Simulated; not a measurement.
# Re(0001) / 5.5 Å vacuum / Rh(111): current against voltage

Aim: the current through Re(0001) / 5.5 Å vacuum / Rh(111) against voltage, with the density solved under bias.

Method: plane-wave DFT, PBE, PAW files; density and current solved under bias between two reservoirs (Landauer), atoms on ideal sites; PAW set soft_1.

### 1. The starting structure

The cell holds 23 atoms: 11 Re and 12 Rh. Its edges and angles: a = 2.761 Å, b = 2.761 Å, c = 64.707 Å, α = 90.0°, β = 90.0°, γ = 120.0°. It derives from Re and Rh. Regions: left lead, 11 atoms (11 Re); right lead, 12 atoms (12 Rh). Vacuum lies along c.

### 2. Under bias

The density is solved on a 8×8 mesh with one point along the slab's normal, since vacuum closes the cell; the transmission takes a finer 18×18 mesh, because tunnelling weighs small parts of the zone. The current is taken at 300 K, and the energy step of 0.036 eV resolves that Fermi function; the density is filled with the wider smearing of 0.1 eV, which the coarser mesh needs. The outer part of each lead acts as a reservoir. Both signs of the bias are run because the two electrodes differ.

File input.yaml:

```yaml
crystal:
  lattice:
    - [2.7608, 0.0, 0.0]
    - [-1.3804, 2.3909229348, 0.0]
    - [0.0, 0.0, 64.7073477907]
  atoms:
    - { symbol: Re, position: [0.3333333333, 0.6666666667, 0.1081793682] }
    - { symbol: Re, position: [0.6666666667, 0.3333333333, 0.1426283153] }
    - { symbol: Re, position: [0.3333333333, 0.6666666667, 0.1770772623] }
    - { symbol: Re, position: [0.6666666667, 0.3333333333, 0.2115262094] }
    - { symbol: Re, position: [0.3333333333, 0.6666666667, 0.2459751565] }
    - { symbol: Re, position: [0.6666666667, 0.3333333333, 0.2804241036] }
    - { symbol: Re, position: [0.3333333333, 0.6666666667, 0.3148730507] }
    - { symbol: Re, position: [0.6666666667, 0.3333333333, 0.3493219978] }
    - { symbol: Re, position: [0.3333333333, 0.6666666667, 0.3837709448] }
    - { symbol: Re, position: [0.6666666667, 0.3333333333, 0.4182198919] }
    - { symbol: Re, position: [0.3333333333, 0.6666666667, 0.452668839] }
    - { symbol: Rh, position: [0.0, 0.0, 0.537666914] }
    - { symbol: Rh, position: [0.3333333333, 0.6666666667, 0.5698627065] }
    - { symbol: Rh, position: [0.6666666667, 0.3333333333, 0.6020584991] }
    - { symbol: Rh, position: [0.0, 0.0, 0.6342542916] }
    - { symbol: Rh, position: [0.3333333333, 0.6666666667, 0.6664500841] }
    - { symbol: Rh, position: [0.6666666667, 0.3333333333, 0.6986458767] }
    - { symbol: Rh, position: [0.0, 0.0, 0.7308416692] }
    - { symbol: Rh, position: [0.3333333333, 0.6666666667, 0.7630374617] }
    - { symbol: Rh, position: [0.6666666667, 0.3333333333, 0.7952332542] }
    - { symbol: Rh, position: [0.0, 0.0, 0.8274290468] }
    - { symbol: Rh, position: [0.3333333333, 0.6666666667, 0.8596248393] }
    - { symbol: Rh, position: [0.6666666667, 0.3333333333, 0.8918206318] }
kpoints:
  mp_grid: { grid: [8, 8, 1] }
hamiltonian:
  xc: pbe
  pseudopotentials: { kind: paw, paw: { folder: soft_1 } }
scf:
  occupations: { method: fermi_dirac, width: 0.1 }
  max_iter: 80
output:
  current_voltage:
    leads: [[4, 6], [16, 17]]
    bias: [0.5, -0.5, 1.0, -1.0]
    kmesh: [18, 18]
    de: 0.036
    electrode_ends: [10, 11]
  write_potential: true
  write_density: true
  volumetric_format: npy
  elf: true
```

Launch:

```sh
$ dft run input.yaml --threads 4 --pin off --max-ram 15360MiB --backend cpu --events-out ev --progress --plain --runs-dir out
```

Numbers of over 12 decimals in the logs are rounded to 6 here.

Log:

```text
Engine: dft, aarch64-unknown-linux-gnu
Pseudopotentials: kind: paw
Pseudopotential: Re, paw, valence charge 15, recommended cutoff 420 eV (normal), soft_1/Re.paw
Pseudopotential: Rh, paw, valence charge 17, recommended cutoff 420 eV (normal), soft_1/Rh.paw
Functional definition: PBE
  parameter kappa = 0.804
  parameter beta = 0.066725
  exchange = pbe_x(kappa = kappa, mu = beta*pi^2/3)
  correlation = pbe_c(beta = beta)
Crystal: 23 atoms, lattice volume = 427.124 Å³
Basis set: ecut = 420 eV, 8335 PW (Γ)
Bands: 222, of which v1, the nominal top of the filled ones, is band 185 counted from 1 (184 counted from 0)
Symmetry: 6 space group operations
Space group: P3m1 (ITA 156), of the structure as read, at distance tolerance 7.5e-5 Å
k-points: 10 of 64 (time reversal used)
Non-local potential: Re, projectors of the file, l = 0: 3, l = 1: 2, l = 2: 2, l = 3: 1
Non-local potential: Rh, projectors of the file, l = 0: 3, l = 1: 2, l = 2: 2, l = 3: 1
PAW form: soft (Blöchl's): semilocal exchange-correlation on the pseudo side does not see the compensation charge
PAW one-centre angular grid: Re, 590 points (default); XC on 64 Gauss nodes
PAW one-centre angular grid: Rh, 590 points (default); XC on 64 Gauss nodes
Initial wavefunctions: pseudopotential atomic-orbital guess
Functional: x = pbe(κ = 0.804, μ = 0.219515), c = pbe(β = 0.066725)
SCF iter   1: F=—  HF=-196410.087833 eV  |F-HF|=—  |Δ(HF+E_count)|=         —  Δρ=1.25e-1  dr2=8.88e3  ethr=3.10e-3  ⟨swp⟩=6.8  Hψ=8171  notcnv=0  defer=4
preconditioner: auto → LDOS  [metal: Δε(μ)=0.053 eV  Ē_g=5.469 eV  σ=0.100 eV  W_gap=0.13  n_scr=108 (ndim 8)  ℏωp=24.4 eV  f_vac=0.203  D(μ)=20.38/eV (n_scr^D=222)  β→1.0]
SCF iter   2: F=—  HF=-196405.880482 eV  |F-HF|=—  |Δ(HF+E_count)|=    4.21e0  Δρ=1.22e-1  dr2=2.76e3  ethr=3.10e-3  ⟨swp⟩=3.3  Hψ=5892  notcnv=0  defer=49
SCF iter   3: F=—  HF=-196393.172950 eV  |F-HF|=—  |Δ(HF+E_count)|=    1.27e1  Δρ=9.58e-3  dr2=1.09e1  ethr=3.10e-3  ⟨swp⟩=2.6  Hψ=4676  notcnv=0  defer=101
SCF iter   4: F=—  HF=-196393.123345 eV  |F-HF|=—  |Δ(HF+E_count)|=   4.96e-2  Δρ=3.69e-3  dr2=2.14e0  ethr=2.96e-3  ⟨swp⟩=1.5  Hψ=2321  notcnv=0  defer=100
SCF iter   5: F=—  HF=-196393.064632 eV  |F-HF|=—  |Δ(HF+E_count)|=   5.87e-2  Δρ=2.41e-3  dr2=7.26e-1  ethr=5.81e-4  ⟨swp⟩=2.0  Hψ=3250  notcnv=0  defer=100
SCF iter   6: F=—  HF=-196393.061067 eV  |F-HF|=—  |Δ(HF+E_count)|=   3.57e-3  Δρ=8.27e-4  dr2=9.87e-2  ethr=1.97e-4  ⟨swp⟩=1.7  Hψ=2496  notcnv=0  defer=100
SCF iter   7: F=—  HF=-196393.060588 eV  |F-HF|=—  |Δ(HF+E_count)|=   4.79e-4  Δρ=2.14e-4  dr2=1.51e-3  ethr=2.68e-5  ⟨swp⟩=1.8  Hψ=2493  notcnv=0  defer=100
SCF iter   8: F=—  HF=-196393.060512 eV  |F-HF|=—  |Δ(HF+E_count)|=   7.57e-5  Δρ=7.62e-5  dr2=1.77e-4  ethr=4.10e-7  ⟨swp⟩=2.3  Hψ=3288  notcnv=0  defer=97
SCF iter   9: F=—  HF=-196393.060501 eV  |F-HF|=—  |Δ(HF+E_count)|=   1.17e-5  Δρ=2.34e-5  dr2=7.90e-5  ethr=4.80e-8  ⟨swp⟩=2.0  Hψ=2704  notcnv=0  defer=97
SCF iter  10: F=—  HF=-196393.060973 eV  |F-HF|=—  |Δ(HF+E_count)|=   4.72e-4  Δρ=9.18e-6  dr2=3.82e-6  ethr=2.14e-8  ⟨swp⟩=1.5  Hψ=2365  notcnv=0  defer=97
SCF iter  11: F=—  HF=-196393.060973 eV  |F-HF|=—  |Δ(HF+E_count)|=   1.84e-7  Δρ=3.38e-6  dr2=1.74e-7  ethr=1.04e-9  ⟨swp⟩=2.0  Hψ=3081  notcnv=0  defer=97
SCF iter  12: F=-196393.060973 eV  HF=-196393.060973 eV  |F-HF|=4.16e-8  |Δ(HF+E_count)|=   3.98e-8  Δρ=1.63e-6  dr2=4.99e-8  ethr=2.71e-11  ⟨swp⟩=9.3  Hψ=6391  notcnv=0
SCF 1 converged in 12 iterations: F = -196393.060973 eV  dr2 = 4.99e-8
  greatest PAW one-centre occupation: 1.000 electrons in one spin orbital (limit 2), on the Rh atom at site 20 (counted from 0), in its partial waves of l = 0
bias +0 V, iteration  1: dr2 2.62e-1 eV, mean Fermi level 16.6396 eV
bias +0 V, iteration  2: dr2 1.35e-2 eV, mean Fermi level 16.6398 eV
bias +0 V, iteration  3: dr2 2.00e-4 eV, mean Fermi level 16.6392 eV
bias +0 V, iteration  4: dr2 3.57e-5 eV, mean Fermi level 16.6410 eV
bias +0 V, iteration  5: dr2 1.20e-5 eV, mean Fermi level 16.6415 eV
bias +0 V, iteration  6: dr2 2.99e-6 eV, mean Fermi level 16.6418 eV
bias +0 V, iteration  7: dr2 1.63e-7 eV, mean Fermi level 16.6420 eV
bias +0 V, iteration  8: dr2 2.14e-8 eV, mean Fermi level 16.6421 eV
bias +0.5 V, iteration  1: dr2 9.11e2 eV, mean Fermi level 16.7232 eV
bias +0.5 V, iteration  2: dr2 1.66e2 eV, mean Fermi level 16.6768 eV
bias +0.5 V, iteration  3: dr2 1.42e-1 eV, mean Fermi level 16.6459 eV
bias +0.5 V, iteration  4: dr2 6.70e-3 eV, mean Fermi level 16.6464 eV
bias +0.5 V, iteration  5: dr2 2.68e-4 eV, mean Fermi level 16.6470 eV
bias +0.5 V, iteration  6: dr2 6.87e-5 eV, mean Fermi level 16.6471 eV
bias +0.5 V, iteration  7: dr2 1.93e-5 eV, mean Fermi level 16.6472 eV
bias +0.5 V, iteration  8: dr2 1.16e-6 eV, mean Fermi level 16.6472 eV
bias +0.5 V, iteration  9: dr2 4.02e-7 eV, mean Fermi level 16.6472 eV
bias +0.5 V, iteration 10: dr2 3.12e-8 eV, mean Fermi level 16.6472 eV
bias -0.5 V, iteration  1: dr2 5.28e-3 eV, mean Fermi level 16.6368 eV
bias -0.5 V, iteration  2: dr2 2.11e-3 eV, mean Fermi level 16.6378 eV
bias -0.5 V, iteration  3: dr2 1.27e-4 eV, mean Fermi level 16.6379 eV
bias -0.5 V, iteration  4: dr2 6.39e-6 eV, mean Fermi level 16.6379 eV
bias -0.5 V, iteration  5: dr2 2.11e-6 eV, mean Fermi level 16.6379 eV
bias -0.5 V, iteration  6: dr2 1.70e-7 eV, mean Fermi level 16.6379 eV
bias -0.5 V, iteration  7: dr2 3.25e-8 eV, mean Fermi level 16.6379 eV
bias +1 V, iteration  1: dr2 5.71e-2 eV, mean Fermi level 16.6511 eV
bias +1 V, iteration  2: dr2 2.18e-3 eV, mean Fermi level 16.6516 eV
bias +1 V, iteration  3: dr2 3.90e-4 eV, mean Fermi level 16.6527 eV
bias +1 V, iteration  4: dr2 4.01e-5 eV, mean Fermi level 16.6526 eV
bias +1 V, iteration  5: dr2 8.88e-6 eV, mean Fermi level 16.6527 eV
bias +1 V, iteration  6: dr2 9.07e-7 eV, mean Fermi level 16.6527 eV
bias +1 V, iteration  7: dr2 6.21e-8 eV, mean Fermi level 16.6527 eV
bias -1 V, iteration  1: dr2 5.95e-2 eV, mean Fermi level 16.6326 eV
bias -1 V, iteration  2: dr2 4.01e-3 eV, mean Fermi level 16.6350 eV
bias -1 V, iteration  3: dr2 1.25e-3 eV, mean Fermi level 16.6354 eV
bias -1 V, iteration  4: dr2 1.10e-4 eV, mean Fermi level 16.6352 eV
bias -1 V, iteration  5: dr2 8.88e-6 eV, mean Fermi level 16.6353 eV
bias -1 V, iteration  6: dr2 2.70e-6 eV, mean Fermi level 16.6353 eV
bias -1 V, iteration  7: dr2 4.09e-7 eV, mean Fermi level 16.6354 eV
bias -1 V, iteration  8: dr2 1.17e-7 eV, mean Fermi level 16.6354 eV
bias -1 V, iteration  9: dr2 6.49e-9 eV, mean Fermi level 16.6354 eV
transmission: 156 of 1554 steps passed
transmission: 311 of 1554 steps passed
[...]
transmission: 1554 of 1554 steps passed
WARN: The output density's exchange-correlation potential varies sharply where the density is thin. Do not read a vacuum level from v_tot or v_xc, or from such a field of the output density. On a cell that repeats whose density bears no net charge and no dipole along the vacuum's axis use v_es (v_loc + v_h of the components); under efield.dipole_correction with no amplitude use v_es + v_field, which holds any externa [...]
SCF converged after 12 iterations
Free energy (F): -196393.060973 eV
Harris-Foulkes:  -196393.060973 eV  (|F-HF|=4.16e-8)
Internal energy: -196392.108237 eV  (E = F + TS)
E sigma→0 (E₀):  -196392.584605 eV
Entropy (-TS):   -0.952736 eV (-41.423 meV/atom)
Fermi energy:    16.635182 eV
--- Per-component energies (eV) ---
  E_band       = -4175.606406
  E_kinetic    = 12193.989688
  E_local      = -638668.643934  (includes V_loc(G=0)·N_el)
  E_nonlocal   = 4465.839377
  E_hartree    = 314596.537901
  E_xc         = -6338.564046
  E_vxc        = -6222.835064  (∫ρ·V_xc dr)
  E_paw        = -138992.232336  (= ΣΔE_a)
  E_vpaw       = -5136.983047  (= ΣTr[D̂ρ^β])
  E_aug_tail   = 0.001295  (compensation charges beyond the density's cutoff)
  E_ewald      = 256350.963817
  E_smearing   = -0.952736  (= −TS)
  E_closure    = -0.000000  (closes the sum)
  Σ components = -196393.060973   (vs F -196393.060973, Δ=0.00e0)
--- Band table (eV; the first three rows and the last of 10) ---
  k-point 0: bands = [... 181 lower, 15.5808, 15.7066, 15.7066, 15.7081, 15.7081, 15.7110, 15.7245, 15.7245, ... 33 higher]
  k-point 1: bands = [... 181 lower, 15.6908, 15.6991, 15.7129, 15.7307, 15.7754, 15.8409, 15.8567, 15.8774, ... 33 higher]
  k-point 2: bands = [... 181 lower, 15.9005, 15.9348, 15.9392, 15.9872, 16.1216, 16.2403, 16.2824, 16.2933, ... 33 higher]
  k-point 9: bands = [... 181 lower, 16.7508, 16.7880, 16.8476, 16.9170, 17.0171, 17.0413, 17.1114, 17.1529, ... 33 higher]
--- Current–voltage curve ---
  leads      : [4, 6] from 7.00 to 29.29 and [16, 17] from 34.79 to 57.71 Å, reservoirs outside 21.19 and 43.12
  electrodes : end at 29.29 and 34.79 Å
  density    : 244 bands, filled at a thermal energy of 1.000e-1 eV; current at 300 K
  bias (V)   current (A)   every other point   every other energy   edges, levels   drop (V)   electrons moved   misfit (meV)   iterations
        +0      0.0000e0            0.0000e0             0.0000e0        0.0000e0     +0.000            0.00e0          102.6   8
      +0.5     1.4915e-6           1.1851e-6            1.4917e-6       4.3323e-9     +0.485           5.90e-3          105.8   10
      -0.5    -1.3431e-6          -1.2787e-6           -1.3420e-6       2.4613e-8     -0.485          -6.21e-3           93.3   7
        +1     3.1328e-6           2.5280e-6            3.1377e-6       1.5846e-8     +0.969           1.13e-2          108.1   7
        -1    -2.6364e-6          -2.9037e-6           -2.6350e-6       1.5520e-9     -0.971          -1.24e-2           86.4   9
  At 0 V the conductance is 1.5763e-6 S, 2.3880e13 S/m².
```

Wall time 17 min (4 threads of Arm Neoverse V1, shared host); peak memory 2.9 GiB.

Reading the cycles: dr2 is the Hartree energy of the density residual (eV), the measure of convergence; HF is the Harris–Foulkes estimate of the energy, which meets the free energy F at convergence.

This step gave:

* free energy: -196393.0610 eV
* energy at zero smearing: -196392.5846 eV
* Fermi energy: 16.64 eV
* conductance at 0 V: 2.39e13 S/m²
* conductance at 0 V per cell: 0.02034 G₀
* current at 0.5 V: 1.49e-6 A
* voltage drop at 0.5 V: 0.4848 V
* current at -0.5 V: -1.34e-6 A
* voltage drop at -0.5 V: -0.4846 V
* current at 1 V: 3.13e-6 A
* voltage drop at 1 V: 0.9693 V
* current at -1 V: -2.64e-6 A
* voltage drop at -1 V: -0.9712 V
* cell area: 6.601 Å²
* I/V at the lowest positive bias, per cell: 0.03850 G₀

Cell area 6.601 Å². The current through one cell, I by bias:

```
bias (V)  current through one cell, I (μA)
  -1.000                             -2.64
  -0.500                             -1.34
   0.000                                 0
   0.500                              1.49
   1.000                              3.13
```

Curves for up to five of the biases; the window between the two Fermi levels is ±V/2. The transmission per spin, zone mean by energy, zero at the mean Fermi level; read off at these points:

```
energy (eV)     0 V   0.5 V  -0.5 V     1 V    -1 V
     -0.792       -       -       -  0.0363  0.0328
     -0.684       -       -       -  0.0494  0.0256
     -0.576       -       -       -  0.0336  0.0327
     -0.468       -  0.0521  0.0252  0.0281  0.0164
     -0.324       -  0.0454  0.0414  0.0448  0.0207
     -0.216  0.0302  0.0564  0.0206  0.0592  0.0450
     -0.108  0.0412  0.0473  0.0272  0.0456  0.0456
     -0.072  0.0523  0.0417  0.0326  0.0474  0.0648
      0.000  0.0160  0.0346  0.0394  0.0521  0.0367
      0.108  0.0232  0.0372  0.0413  0.0400  0.0335
      0.216  0.0325  0.0135  0.0283  0.0324  0.0276
      0.324       -  0.0221  0.0281  0.0340  0.0226
      0.468       -  0.0496  0.0238  0.0129  0.0354
      0.576       -       -       -  0.0223  0.0355
      0.684       -       -       -  0.0456  0.0225
      0.792       -       -       -  0.0505  0.0221
```

The open channels of the leads at 0 V, zone mean by energy, zero at the Fermi level:

```
energy (eV)  channels left  channels right
     -0.288           1.38            1.80
     -0.252           1.33            1.76
     -0.216           1.49            1.74
     -0.180           1.41            1.74
     -0.144           1.41            1.74
     -0.108           1.30            1.74
     -0.072           1.32            1.78
     -0.036           1.28            1.81
      0.000           1.33            1.91
      0.036           1.33            1.96
      0.072           1.31            1.98
      0.108           1.30            2.04
      0.144           1.30            2.09
      0.180           1.33            2.04
      0.216           1.38            2.15
      0.252           1.32            2.16
      0.288           1.36            2.31
```

Table of Hartree potential energy less that at 0 V, planar mean by z:

```
z (Å)  0.5 V (eV)  -0.5 V (eV)  1 V (eV)  -1 V (eV)
    0     0.00705      -0.0108    0.0177    -0.0188
    5       0.238       -0.238     0.477     -0.474
   10       0.255       -0.254     0.511     -0.507
   15       0.253       -0.252     0.507     -0.503
   20       0.248       -0.249     0.496     -0.496
   25       0.243       -0.240     0.481     -0.480
   30       0.233       -0.238     0.463     -0.479
   35      -0.243        0.241    -0.486      0.476
   40      -0.240        0.239    -0.480      0.479
   45      -0.242        0.243    -0.485      0.488
   50      -0.243        0.244    -0.486      0.489
   55      -0.245        0.246    -0.489      0.493
   60      -0.213        0.211    -0.421      0.425
```

Electrostatic potential energy in the ca plane at fractional y = 0.667, with atoms of Re and Rh within 0.2 Å of it. With pseudopotentials it is smooth inside the atoms' cores, unlike the true potential.

Values in eV, 5 rows by 16 columns, each cell a mean:
```
 14  14   4  -8  15  13  19  21  22  20   0   3  16  16   5  -2
  1   3   8   1  11  -5  15  21  22  20   8   9   6   4   9   5
-33 -30  14  14  -4 -49   3  21  22  21  17  16 -27 -31  15  17
-39 -36  15  16  -8 -55   0  20  22  21  18  16 -34 -37  16  18
 -9  -7  11   7   7 -20  12  21  22  20  11  12  -4  -6  13  11
```
Columns run along c (16.0 Å, from fractional 0.37 to 0.62 of the cell; values clipped at the 3rd and 97th percentile), rows up along a (2.8 Å). Atoms in or near the plane, at fractional coordinates: Re at (0.38, 0.33), Re at (0.45, 0.33), Rh at (0.57, 0.33).

ELF in the ca plane at fractional y = 0.667, with atoms of Re and Rh within 0.2 Å of it. It is the smooth field of the valence electrons, not physical close to the nuclei.

Values, 5 rows by 16 columns, each cell a mean:
```
0.35 0.35 0.29 0.36 0.32 0.34 0.39 0.14 0.02 0.13 0.32 0.30 0.23 0.24 0.30 0.32
0.34 0.33 0.31 0.31 0.33 0.38 0.27 0.11 0.02 0.14 0.27 0.26 0.28 0.30 0.26 0.28
0.56 0.53 0.37 0.33 0.43 0.66 0.26 0.06 0.02 0.16 0.25 0.24 0.51 0.54 0.24 0.22
0.57 0.55 0.38 0.36 0.45 0.64 0.29 0.05 0.02 0.16 0.26 0.25 0.55 0.58 0.25 0.22
0.40 0.38 0.32 0.28 0.35 0.49 0.23 0.09 0.02 0.15 0.26 0.24 0.35 0.37 0.24 0.24
```
Columns run along c (16.0 Å, from fractional 0.37 to 0.62 of the cell), rows up along a (2.8 Å). Atoms in or near the plane, at fractional coordinates: Re at (0.38, 0.33), Re at (0.45, 0.33), Rh at (0.57, 0.33).

Valence density in the ca plane at fractional y = 0.667, with atoms of Re and Rh within 0.2 Å of it. It is the smooth field of the valence electrons, not physical close to the nuclei.

Values in units of 1e0 e/Å³, 5 rows by 16 columns, each cell a mean:
```
0.4 0.4 0.7 1.2 0.4 0.4 0.2 0.0 0.0 0.1 1.1 0.9 0.3 0.3 0.8 1.2
0.9 0.8 0.6 0.8 0.5 1.2 0.2 0.0 0.0 0.1 0.6 0.6 0.8 0.9 0.6 0.8
3.6 3.3 0.4 0.4 1.3 5.2 0.7 0.0 0.0 0.0 0.2 0.3 4.5 5.0 0.4 0.3
4.3 3.9 0.4 0.4 1.5 6.1 0.8 0.0 0.0 0.0 0.2 0.3 5.8 6.4 0.3 0.2
1.5 1.4 0.5 0.6 0.6 2.2 0.3 0.0 0.0 0.1 0.5 0.5 1.6 1.7 0.4 0.5
```
Columns run along c (16.0 Å, from fractional 0.37 to 0.62 of the cell), rows up along a (2.8 Å). Atoms in or near the plane, at fractional coordinates: Re at (0.38, 0.33), Re at (0.45, 0.33), Rh at (0.57, 0.33).

The biased cycles converged, and the potential of a lead differs from one period to the next by at most 108 meV, more than the few hundredths of an eV wanted.

By hand: at 1 V the transmission averages 0.0405 per spin between −V/2 and V/2, so I ≈ G0 T V = 7.748×10⁻⁵ S × 0.0405 × 1 V = 3.1e-6 A, against 3.1e-6 A from the program's sum.

### 3. Differences of the sweep

This step: plane-wave DFT, PBE, PAW files; density and current solved under bias between two reservoirs (Landauer), differences of the sweep; PAW set soft_1.

The dI/dV by differences by bias:

```
bias (V)  dI/dV by differences (G0 a cell)
  -0.750                            0.0334
  -0.250                            0.0347
   0.250                            0.0385
   0.750                            0.0424
```

Rectification, by row:

```
|V| (V)  I(+V) / |I(-V)|
    0.5             1.11
      1            1.188
```

### 4. Outcome

```yaml
conductance_at_0_v: 2.4e13 S/m²
current_density_at_minus_1_v: -3.99e13 A/m²
current_density_at_minus_0p5_v: -2.03e13 A/m²
current_density_at_0p5_v: 2.26e13 A/m²
current_density_at_1_v: 4.75e13 A/m²
voltage_drop_at_1_v: 0.969 V
```

**Reading.** The junction passes 4.7e13 A/m² at 1 V and has a conductance of 2.4e13 S/m² at 0 V. With 0.020 G0 per surface cell the junction is in the tunnelling regime. 96.9 % of the bias falls between the cuts in the two leads at 1 V, the rest at the reservoirs. From 0.5 to 1 V in size, I/V changes by a factor of 1.1 on the positive branch (near linear) and 0.98 on the negative one (near linear). The conductance at 0 V is 0.53 times I/V at 0.5 V: the 0 V transmission averaged over ±0.25 eV is 0.028; the step from there to 0.038 is the change of the transmission under bias. At ±1 V the two directions differ by 19 % (15 % on the half mesh), too little to show a rectification. The leads' potential fails to repeat by up to 108 meV, more than the few hundredths of an eV wanted. On every other k-point the current differs by up to 21 % (at 0.5 V), so the mesh isn't converged. Spin-orbit coupling is left out, which matters for Re. Rh(111) is stretched by 2.7 % in plane to fit Re(0001), at its own atomic volume.

[Logs are printed without paths, hosts, clocks, repeated set-up lines and the standing remarks that a program may print on its own settings, such as how far it seeks lower states.]

[Hosts, paths, dates, database ids (printed as entryN), source tags and the programs' standing remarks are cut or masked in the printed files.]
